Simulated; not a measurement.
# SiC/GaN/Mg: a contact from a semiconductor to a metal, part 2 of 6

Wanted: barrier heights, local density of states and T(E) for SiC/GaN/Mg. The semiconductor is SiC zinc blende(111), undoped, with its far face capped by hydrogen, and the metal is Mg hcp(0001), with GaN wurtzite(0001) between them (whole bilayers). After relaxation the nearest pair at the metal is Mg–Ga at 2.99 Å, at a slant. The common net has a side of 3.097 Å, which strains the semiconductor by +0.0 %, the layer between by -3.8 % and the metal by -2.9 %, against typed lattice constants near PBE's. The first steps treat the bulk crystals alone.

PBE DFT, plane waves, PAW files (the session's first sound run).

So far. Step 2 (Layer spacing of the electrode, 6 atoms, electrode SiC …): Little changed from the start: no atom moved by 0.005 Å and no cell edge by 0.1 %.

## Step 4: Relaxation

System of this step: SiC/GaN/Mg. The cell holds 20 atoms: 3 C, 3 Si, 4 N, 4 Ga, 5 Mg and 1 H. Cell: a = 3.097 Å, b = 3.097 Å, c = 44.880 Å, α = 90.0°, β = 90.0°, γ = 120.0°. Vacuum lies along c.

The bonds at the contact set its dipole, and with it the barrier heights, so the interface is relaxed first in a short slab. The dipole correction removes the field between the unlike outer faces.

File input.yaml:

```yaml
crystal:
  lattice:
    - [3.097, 0.0, 0.0]
    - [-1.5485, 2.6820806755, 0.0]
    - [0.0, 0.0, 44.8800172057]
  atoms:
    - { symbol: C, position: [0.0, 0.0, 0.1782530511] }
    - { symbol: Si, position: [0.33333333, 0.66666667, 0.1923398726] }
    - { symbol: C, position: [0.33333333, 0.66666667, 0.2346003371] }
    - { symbol: Si, position: [0.66666667, 0.33333333, 0.2486871586] }
    - { symbol: C, position: [0.66666667, 0.33333333, 0.2909476232] }
    - { symbol: Si, position: [0.0, 0.0, 0.3050344447] }
    - { symbol: "N", position: [0.0, 0.0, 0.3467010954] }
    - { symbol: Ga, position: [0.33333333, 0.66666667, 0.3614460519] }
    - { symbol: "N", position: [0.33333333, 0.66666667, 0.4066399432] }
    - { symbol: Ga, position: [0.0, 0.0, 0.4213848997] }
    - { symbol: "N", position: [0.0, 0.0, 0.466578791] }
    - { symbol: Ga, position: [0.33333333, 0.66666667, 0.4813237476] }
    - { symbol: "N", position: [0.33333333, 0.66666667, 0.5265176388] }
    - { symbol: Ga, position: [0.0, 0.0, 0.5412625954] }
    - { symbol: Mg, position: [0.33333333, 0.66666667, 0.585743695] }
    - { symbol: Mg, position: [0.0, 0.0, 0.6447445085] }
    - { symbol: Mg, position: [0.33333333, 0.66666667, 0.703745322] }
    - { symbol: Mg, position: [0.0, 0.0, 0.7627461354] }
    - { symbol: Mg, position: [0.33333333, 0.66666667, 0.8217469489] }
    - { symbol: H, position: [0.0, 0.0, 0.1537432566] }
kpoints:
  mp_grid: { grid: [8, 8, 1] }
scf:
  occupations: { method: fermi_dirac, width: 0.1 }
  max_iter: 150
hamiltonian:
  xc: pbe
efield:
  axis: 3
  dipole_correction: true
relax:
  f_tol: 0.04
  max_steps: 60
output:
  forces: true
```

The run is started by

```sh
dft run input.yaml --threads 4 --pin off --max-ram 16384MiB --backend cpu --events-out ev --progress --plain --runs-dir out
```

Numbers of over 12 decimals in the logs are rounded to 6 here.

Log:

```text
[...]
Crystal: 20 atoms, lattice volume = 372.792 Å³
Basis set: ecut = 420 eV, 7253 PW (Γ), exchange–correlation on 48×48×600 points (8 copies of the dense FFT grid, shifted against one another)
Bands: 94, of which v1, the nominal top of the filled ones, is band 74 counted from 1 (73 counted from 0)
Symmetry: 6 space group operations
[...]
k-points: 10 of 64 (time reversal used)
[...]
SCF iter   1: F=—  HF=-28966.876550 eV  |F-HF|=—  |Δ(HF+E_count)|=         —  Δρ=4.63e-3  dr2=1.14e1  ethr=1.77e-3  p=-0.045 e·Å  D=-2.17e-2 V/Å  ΔV_dip=0.97 eV  dr2_dipole=1.00e1  V_vac-E_F(+/−)=3.41/2.43 eV  ⟨swp⟩=10.5  Hψ=4874  notcnv=0  defer=32
efield: sawtooth ramp at fractional position 0.9377 (placed from the atoms, in the widest stretch of the axis that holds none; the zero of the levels goes with the place), width 0.1000; the density the first Hamiltonian is built on has a dipole p = -0.045 e·Å; the dipole correction subtracts the counter field D = -2.17e-2 V/Å, which shifts the + side's vacuum level by +0.97 eV against the − side's; the planar-averaged density in the ramp window peaks in size at 1.7e-4 e/Å³
[...]
SCF iter   2: F=—  HF=-28966.987800 eV  |F-HF|=—  |Δ(HF+E_count)|=   1.11e-1  Δρ=8.14e-3  dr2=2.13e1  ethr=1.77e-3  p=-0.011 e·Å  D=-5.28e-3 V/Å  ΔV_dip=0.24 eV  dr2_dipole=1.34e1  V_vac-E_F(+/−)=3.90/3.67 eV  ⟨swp⟩=3.4  Hψ=1368  notcnv=0  defer=74
[...]
SCF iter   9: F=-28966.624242 eV  HF=-28966.624311 eV  |F-HF|=6.92e-5  |Δ(HF+E_count)|=   2.75e-6  Δρ=1.86e-5  dr2=3.56e-5  ethr=2.72e-8  p=-0.067 e·Å  D=-3.25e-2 V/Å  ΔV_dip=1.46 eV  dr2_dipole=3.48e-5  V_vac-E_F(+/−)=3.59/2.13 eV  ⟨swp⟩=3.7  Hψ=3045  notcnv=0
WARN: efield: at this solve's end the planar-averaged density reaches 7.41e-5 e/Å³ inside the ramp window [0.9155, 0.0600] (bound 1e-5 e/Å³); by the running means of the window's planes the mean density over a ramp is at most 7.40e-5 e/Å³, which is held to the bound (the quickstart, § The vacuum guard, A window that rings); the window's nearer edge stands 4.21 Å from this solve's nearest atom along the axis. Its work [...]
SCF 1 converged in 9 iterations: F = -28966.624242 eV  dr2 = 3.56e-5
[...]
relax step   1: F+E_penalty+E_count = -28966.62424221 eV  Δ(F+E_penalty+E_count) = +0.000e0 eV  max|allowed force component| = 1.947e0 eV/Å  Δτ_max = 0.0000 Å  (9 SCF iters, dr2 threshold 4.00e-5 eV, accepted)
[...]
SCF iter   1: F=—  HF=-28967.150838 eV  |F-HF|=—  |Δ(HF+E_count)|=         —  Δρ=8.48e-3  dr2=5.46e-1  ethr=3.79e-4  p=-0.067 e·Å  D=-3.25e-2 V/Å  ΔV_dip=1.46 eV  dr2_dipole=9.32e-2  V_vac-E_F(+/−)=3.62/2.16 eV  ⟨swp⟩=1.0  Hψ=3718  notcnv=0  defer=60
efield: sawtooth ramp at fractional position 0.9377 (handed on by an earlier solve), width 0.1000; the density the first Hamiltonian is built on has a dipole p = -0.067 e·Å; the dipole correction subtracts the counter field D = -3.25e-2 V/Å, which shifts the + side's vacuum level by +1.46 eV against the − side's; the planar-averaged density in the ramp window peaks in size at 8.2e-5 e/Å³
[...]
SCF iter   2: F=—  HF=-28967.120701 eV  |F-HF|=—  |Δ(HF+E_count)|=   3.01e-2  Δρ=4.89e-3  dr2=2.61e-1  ethr=3.71e-4  p=-0.110 e·Å  D=-5.34e-2 V/Å  ΔV_dip=2.40 eV  dr2_dipole=6.50e-3  V_vac-E_F(+/−)=3.57/1.17 eV  ⟨swp⟩=3.9  Hψ=2016  notcnv=0  defer=61
[...]
SCF iter   7: F=-28967.061435 eV  HF=-28967.061442 eV  |F-HF|=7.14e-6  |Δ(HF+E_count)|=   1.11e-5  Δρ=2.59e-5  dr2=6.68e-6  ethr=6.05e-8  p=-0.076 e·Å  D=-3.67e-2 V/Å  ΔV_dip=1.65 eV  dr2_dipole=1.34e-6  V_vac-E_F(+/−)=3.59/1.94 eV  ⟨swp⟩=4.2  Hψ=2509  notcnv=0
[...]
SCF 2 converged in 7 iterations: F = -28967.061435 eV  dr2 = 6.68e-6
[...]
relax step   2: F+E_penalty+E_count = -28967.06143461 eV  Δ(F+E_penalty+E_count) = -4.372e-1 eV  max|allowed force component| = 1.154e0 eV/Å  Δτ_max = 0.1959 Å  (7 SCF iters, dr2 threshold 1.00e-4 eV, accepted)
[...]
SCF iter   1: F=—  HF=-28967.354597 eV  |F-HF|=—  |Δ(HF+E_count)|=         —  Δρ=9.88e-3  dr2=8.79e-1  ethr=5.91e-4  p=-0.076 e·Å  D=-3.67e-2 V/Å  ΔV_dip=1.65 eV  dr2_dipole=8.98e-2  V_vac-E_F(+/−)=3.60/1.96 eV  ⟨swp⟩=1.0  Hψ=3798  notcnv=0  defer=54
efield: sawtooth ramp at fractional position 0.9396 (placed anew in the vacuum of the place that an earlier solve handed on: the zero of the levels moves with the ramp), width 0.1000; the density the first Hamiltonian is built on has a dipole p = -0.076 e·Å; the dipole correction subtracts the counter field D = -3.67e-2 V/Å, which shifts the + side's vacuum level by +1.65 eV against the − side's; the planar-averaged density in the ramp window peaks in size at 6.7e-5 e/Å³
[...]
SCF iter   2: F=—  HF=-28967.282441 eV  |F-HF|=—  |Δ(HF+E_count)|=   7.22e-2  Δρ=6.67e-3  dr2=2.28e-1  ethr=5.91e-4  p=-0.080 e·Å  D=-3.86e-2 V/Å  ΔV_dip=1.73 eV  dr2_dipole=9.31e-4  V_vac-E_F(+/−)=3.62/1.89 eV  ⟨swp⟩=2.9  Hψ=1565  notcnv=0  defer=54
[...]
SCF iter   6: F=-28967.214573 eV  HF=-28967.214633 eV  |F-HF|=5.97e-5  |Δ(HF+E_count)|=   3.40e-5  Δρ=9.97e-5  dr2=6.31e-5  ethr=5.67e-8  p=-0.078 e·Å  D=-3.80e-2 V/Å  ΔV_dip=1.71 eV  dr2_dipole=1.47e-5  V_vac-E_F(+/−)=3.58/1.88 eV  ⟨swp⟩=3.0  Hψ=3638  notcnv=0
[...]
SCF 3 converged in 6 iterations: F = -28967.214573 eV  dr2 = 6.31e-5
[...]
relax step   3: F+E_penalty+E_count = -28967.21457344 eV  Δ(F+E_penalty+E_count) = -1.531e-1 eV  max|allowed force component| = 6.546e-1 eV/Å  Δτ_max = 0.1714 Å  (6 SCF iters, dr2 threshold 8.33e-5 eV, accepted)
[...]
relax step   4: F+E_penalty+E_count = -28967.23196212 eV  Δ(F+E_penalty+E_count) = -1.739e-2 eV  max|allowed force component| = 4.775e-1 eV/Å  Δτ_max = 0.1298 Å  (6 SCF iters, dr2 threshold 1.00e-4 eV, accepted)
[...]
relax step   5: F+E_penalty+E_count = -28967.24681731 eV  Δ(F+E_penalty+E_count) = -1.486e-2 eV  max|allowed force component| = 4.437e-2 eV/Å  Δτ_max = 0.0576 Å  (5 SCF iters, dr2 threshold 7.33e-5 eV, accepted)
[...]
relax step   6: F+E_penalty+E_count = -28967.24688931 eV  Δ(F+E_penalty+E_count) = -7.200e-5 eV  max|allowed force component| = 4.429e-2 eV/Å  Δτ_max = 0.0000 Å  (5 SCF iters, accepted)
SCF iter   1: F=—  HF=-28967.247096 eV  |F-HF|=—  |Δ(HF+E_count)|=         —  Δρ=3.17e-4  dr2=6.25e-4  ethr=9.74e-6  p=-0.077 e·Å  D=-3.72e-2 V/Å  ΔV_dip=1.67 eV  dr2_dipole=1.00e-4  V_vac-E_F(+/−)=3.58/1.91 eV  ⟨swp⟩=2.9  Hψ=1594  notcnv=0  defer=62
[...]
SCF iter   7: F=-28967.247019 eV  HF=-28967.247019 eV  |F-HF|=1.72e-8  |Δ(HF+E_count)|=   3.52e-9  Δρ=1.10e-6  dr2=1.76e-8  ethr=6.80e-11  p=-0.077 e·Å  D=-3.73e-2 V/Å  ΔV_dip=1.67 eV  dr2_dipole=4.19e-9  V_vac-E_F(+/−)=3.58/1.91 eV  ⟨swp⟩=5.0  Hψ=2841  notcnv=0
[...]
SCF 7 converged in 7 iterations: F = -28967.247019 eV  dr2 = 1.76e-8
relax step   7: F+E_penalty+E_count = -28967.24701898 eV  Δ(F+E_penalty+E_count) = -1.297e-4 eV  max|allowed force component| = 7.764e-3 eV/Å  Δτ_max = 0.0063 Å  (7 SCF iters, accepted)
SCF converged after 7 iterations
Free energy (F): -28967.247019 eV
[...]
Internal energy: -28967.154006 eV  (E = F + TS)
E sigma→0 (E₀):  -28967.200512 eV
Entropy (-TS):   -0.093013 eV (-4.651 meV/atom)
Fermi energy:    5.976929 eV
Dipole field:    D = -0.037316 V/Å  (p = -0.076877 e·Å, saw-weighted, corrected)
Work function:   Φ+ = 3.5772 eV (in doubt: plateau slope 1.2e-2 eV/Å)   Φ− = 1.9042 eV
Levels:          The Fermi level and band energies are counted from a zero that moves with the ramp; work functions are not
Vacuum region:   at the solve's end the planar-averaged density reaches 6.44e-5 e/Å³ inside the ramp window [0.9173, 0.0619] (bound 1e-5 e/Å³), and -1.29e-5 e/Å³ on another of its planes
[...]
--- Forces (eV/Å), atoms counted from 1 ---
  atom   1  C      0.00000000    -0.00000000    -0.00013734
  atom   2  Si     0.00000000     0.00000000    -0.00146725
  atom   3  C      0.00000000    -0.00000000     0.00128653
  atom   4  Si     0.00000000     0.00000000    -0.00315778
  atom   5  C      0.00000000    -0.00000000     0.00045870
  atom   6  Si     0.00000000     0.00000000     0.00467650
  atom   7  N      0.00000000    -0.00000000    -0.00239452
  atom   8  Ga     0.00000000     0.00000000    -0.00399276
  atom   9  N     -0.00000000     0.00000000     0.00569726
  atom  10  Ga     0.00000000    -0.00000000     0.00276756
  atom  11  N      0.00000000    -0.00000000     0.00010536
  atom  12  Ga     0.00000000     0.00000000    -0.00776347
  atom  13  N      0.00000000     0.00000000     0.00416944
  atom  14  Ga     0.00000000    -0.00000000     0.00080762
  atom  15  Mg    -0.00000000    -0.00000000    -0.00211881
  atom  16  Mg     0.00000000     0.00000000     0.00057062
  atom  17  Mg     0.00000000    -0.00000000     0.00018144
  atom  18  Mg     0.00000000     0.00000000     0.00004635
  atom  19  Mg     0.00000000    -0.00000000     0.00078929
  atom  20  H      0.00000000     0.00000000    -0.00050796
  max |Σ_I F_I| component: 1.68e-5 eV/Å
--- Relaxed structure (7 steps of the walk, 7 accepted, 0 SCFs on fresh bases) ---
  F+E_penalty+E_count = -28967.24701898 eV   max|allowed force component| = 7.764e-3 eV/Å
  atoms:
    - { symbol: C, position: [-5.759256423373731e-17, 1.304512029946322e-17, 0.178129] }
    - { symbol: Si, position: [0.333333, 0.666667, 0.191357] }
    - { symbol: C, position: [0.333333, 0.666667, 0.233660] }
    - { symbol: Si, position: [0.666667, 0.333333, 0.247405] }
    - { symbol: C, position: [0.666667, 0.333333, 0.290046] }
    - { symbol: Si, position: [-6.098514765207447e-17, 1.3045120299463216e-17, 0.303084] }
    - { symbol: N, position: [-6.397713652544808e-17, 1.3045120299463212e-17, 0.343140] }
    - { symbol: Ga, position: [0.333333, 0.666667, 0.360158] }
    - { symbol: N, position: [0.333333, 0.666667, 0.402827] }
    - { symbol: Ga, position: [-6.04801137003236e-17, 1.304512029946321e-17, 0.419706] }
    - { symbol: N, position: [-6.49954511517542e-17, 1.3045120299463207e-17, 0.462470] }
    - { symbol: Ga, position: [0.333333, 0.666667, 0.479307] }
    - { symbol: N, position: [0.333333, 0.666667, 0.522168] }
    - { symbol: Ga, position: [-5.955682926736406e-17, 1.3045120299463204e-17, 0.540081] }
    - { symbol: Mg, position: [0.333333, 0.666667, 0.593464] }
    - { symbol: Mg, position: [-4.463701542359736e-17, 1.3045120299463215e-17, 0.651594] }
    - { symbol: Mg, position: [0.333333, 0.666667, 0.709499] }
    - { symbol: Mg, position: [-4.9120582813461884e-17, 1.3045120299463212e-17, 0.767182] }
    - { symbol: Mg, position: [0.333333, 0.666667, 0.825426] }
    - { symbol: H, position: [-5.784070654674254e-17, 1.304512029946322e-17, 0.153485] }
```

Elapsed: 48 s, on 4 threads of Arm Neoverse V2, shared host; peak memory 1.1 GiB; 3.1 min of CPU time.

This run has no spin polarisation although its electron count is odd.

The steps of the relaxation:

| step | energy less that of the first step (eV) | largest force component (eV/Å) |
| --- | --- | --- |
| 1 | 0.0000 | 1.9470 |
| 2 | -0.4372 | 1.1543 |
| 3 | -0.5903 | 0.6546 |
| 4 | -0.6077 | 0.4775 |
| 5 | -0.6226 | 0.0444 |
| 6 | -0.6226 | 0.0443 |
| 7 | -0.6228 | 0.0078 |

The run keeps the 6 symmetry operations that it works with, so distortions that break them were not tested.

The atoms that moved most (Å):

| atom | dx | dy | dz | length |
| --- | --- | --- | --- | --- |
| Mg15 | 0.000 | 0.000 | 0.346 | 0.346 |
| Mg16 | 0.000 | 0.000 | 0.307 | 0.307 |
| Mg17 | 0.000 | 0.000 | 0.258 | 0.258 |
| Mg18 | 0.000 | 0.000 | 0.199 | 0.199 |
| N13 | 0.000 | 0.000 | -0.195 | 0.195 |
| N11 | 0.000 | 0.000 | -0.184 | 0.184 |
| N9 | 0.000 | 0.000 | -0.171 | 0.171 |
| Mg19 | 0.000 | 0.000 | 0.165 | 0.165 |

Numbers from this step:

| Quantity | Value |
| --- | --- |
| free energy | -28967.2470 eV |
| Fermi energy | 5.977 eV |

The largest force component on a free atom ends at 0.0078 eV/Å. At one or more of this run's solves the program warned of density in the dipole ramp over its bound, where dipole, forces and levels can be off.

(Continued in part 3 of 6.)

[Logs are printed without paths, hosts, clocks, repeated set-up lines and the standing remarks that a program may print on its own settings, such as how far it seeks lower states.]

[Hosts, paths, dates, database ids (printed as entryN), source tags and the programs' standing remarks are cut or masked in the printed files.]
